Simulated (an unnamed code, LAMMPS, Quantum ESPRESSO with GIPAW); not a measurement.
# Reading the 17O spectrum of a model phosphosilicate glass

The model is a phosphosilicate glass of 28 atoms, P2Si3Na8O15, relaxed by DFT. Its 17O parameters were calculated by GIPAW (PBE, shifts against liquid water), field gradients by PAW.

Simulated spectrum: 17O fast MAS, 14.1 T (81.4 MHz), central transition to second order, lines broadened by 12 ppm; rigid lattice, with dipolar and J couplings and satellite transitions left out.

δ (ppm), intensity and a bar:
```
    145.1       0.00 
    138.1       0.00 
    131.0       0.00 
    123.9       0.00 
    116.8       0.00 
    109.7       0.01 
    102.6       0.01 
     95.5       0.04 #
     88.4       0.11 ###
     81.3       0.18 #####
     74.2       0.30 #########
     67.1       0.46 ##############
     60.0       0.51 ###############
     52.9       0.56 #################
     45.8       0.78 #######################
     38.8       0.95 ############################
     34.0       1.00 ##############################
     31.7       0.98 #############################
     24.6       0.69 #####################
     17.5       0.36 ###########
     10.4       0.23 #######
      3.3       0.16 #####
     -3.8       0.10 ###
    -10.9       0.06 ##
    -18.0       0.03 #
    -25.1       0.02 #
    -32.2       0.02 #
    -39.3       0.01 
    -46.4       0.01 
    -53.5       0.00 
    -60.5       0.00 
    -67.6       0.00 
    -74.7       0.00 
    -81.8       0.00 
    -88.9       0.00 
    -96.0       0.00 
   -102.5       0.00
```

Well-separated maxima, weaker and overlapping ones left out (ppm: height): 34.0: 1.00.

| line | δ_iso (ppm) | span on the shift scale (ppm) | \|C_Q\| (MHz) | η_Q |
| --- | --- | --- | --- | --- |
| 1 | 97.3 | 84.0 | 4.93 | 0.14 |
| 2 | 91.2 | 86.6 | 7.82 | 0.27 |
| 3 | 90.4 | 65.6 | 5.83 | 0.18 |
| 4 | 89.8 | 100.1 | 7.75 | 0.04 |
| 5 | 88.4 | 83.2 | 7.25 | 0.38 |
| 6 | 79.5 | 87.6 | 5.75 | 0.24 |
| 7 | 77.7 | 78.8 | 5.68 | 0.30 |
| 8 | 76.0 | 91.8 | 5.48 | 0.02 |
| 9 | 63.6 | 55.8 | 5.10 | 0.51 |
| 10 | 53.8 | 58.4 | 3.32 | 0.50 |
| 11 | 51.4 | 76.1 | 6.21 | 0.35 |
| 12 | 49.5 | 53.5 | 2.89 | 0.27 |
| 13 | 39.6 | 66.9 | 2.80 | 0.13 |
| 14 | 35.9 | 56.4 | 2.90 | 0.11 |
| 15 | 35.9 | 68.4 | 2.97 | 0.37 |

Which structural unit stands behind each line?

In the model: non-bridging P-O: lines 1, 3, 6, 7, 8; bridging P-O-Si: lines 2, 4, 5; bridging Si-O-Si: lines 9, 11; non-bridging Si-O: lines 10, 12, 13, 14, 15. Some classes lie closer than the error of the calculation, or overlap, so these parameters alone don't settle every line.

| atom | surroundings | further | mean bond (Å) | bridge angle (°) | δ_iso (ppm) |
| --- | --- | --- | --- | --- | --- |
| O16 | non-bridging P-O | near 2 Na | 1.519 | - | 97.3 |
| O23 | bridging P-O-Si | near 2 Na | 1.653 | 146 | 91.2 |
| O22 | non-bridging P-O | near 3 Na | 1.512 | - | 90.4 |
| O26 | bridging P-O-Si | near 2 Na | 1.654 | 145 | 89.8 |
| O20 | bridging P-O-Si | near 2 Na | 1.657 | 131 | 88.4 |
| O27 | non-bridging P-O | near 4 Na | 1.543 | - | 79.5 |
| O25 | non-bridging P-O | near 3 Na | 1.515 | - | 77.7 |
| O19 | non-bridging P-O | near 3 Na | 1.539 | - | 76.0 |
| O18 | bridging Si-O-Si | near 2 Na | 1.702 | 126 | 63.6 |
| O24 | non-bridging Si-O | near 3 Na | 1.610 | - | 53.8 |
| O15 | bridging Si-O-Si | near 1 Na | 1.671 | 152 | 51.4 |
| O28 | non-bridging Si-O | near 3 Na | 1.626 | - | 49.5 |
| O17 | non-bridging Si-O | near 4 Na | 1.600 | - | 39.6 |
| O21 | non-bridging Si-O | near 3 Na | 1.641 | - | 35.9 |
| O14 | non-bridging Si-O | near 4 Na | 1.607 | - | 35.9 |

Non-bridging oxygens have smaller couplings than bridging ones (mean P_Q 4.3 against 6.9 MHz), as their bonds to the modifiers are more ionic. The shares of structural units belong to this one small cell, cooled at 50 K/ps, and are not those of a real glass. In tests on four oxide crystals this set-up gave field gradients 4 to 9 % above those of a second PAW code at oxygen, and 6 % below at Al in corundum. The k mesh (2×2×2, shifted) is coarse and was not converged for this cell. The reference line of 17O has a scatter of 5.0 ppm.

Wall times in the study that this comes from, which may hold more runs than are used here (PBE, Na8Si3P2O15, 28 atoms, k-mesh 2×2×2), on shared hosts:

| program | run | cutoff | hardware | wall time |
| --- | --- | --- | --- | --- |
| unnamed code | SCF and fields at the nuclei | 420 eV | 4 threads of Arm Neoverse V1 | 12 s |

Each time is that of one step. Some steps read the files of earlier runs, which need not all be listed here.

[Logs are printed without paths, hosts, clocks, repeated set-up lines and the standing remarks that a program may print on its own settings, such as how far it seeks lower states.]

[Hosts, paths, dates, database ids (printed as entryN), source tags and the programs' standing remarks are cut or masked in the printed files.]

[Where a shifted k mesh is named, it is that of the shielding runs; field gradients and relaxations by the unnamed code can have run on the unshifted mesh.]

[This study's Quantum ESPRESSO runs used a patched development version (8.0dev).]
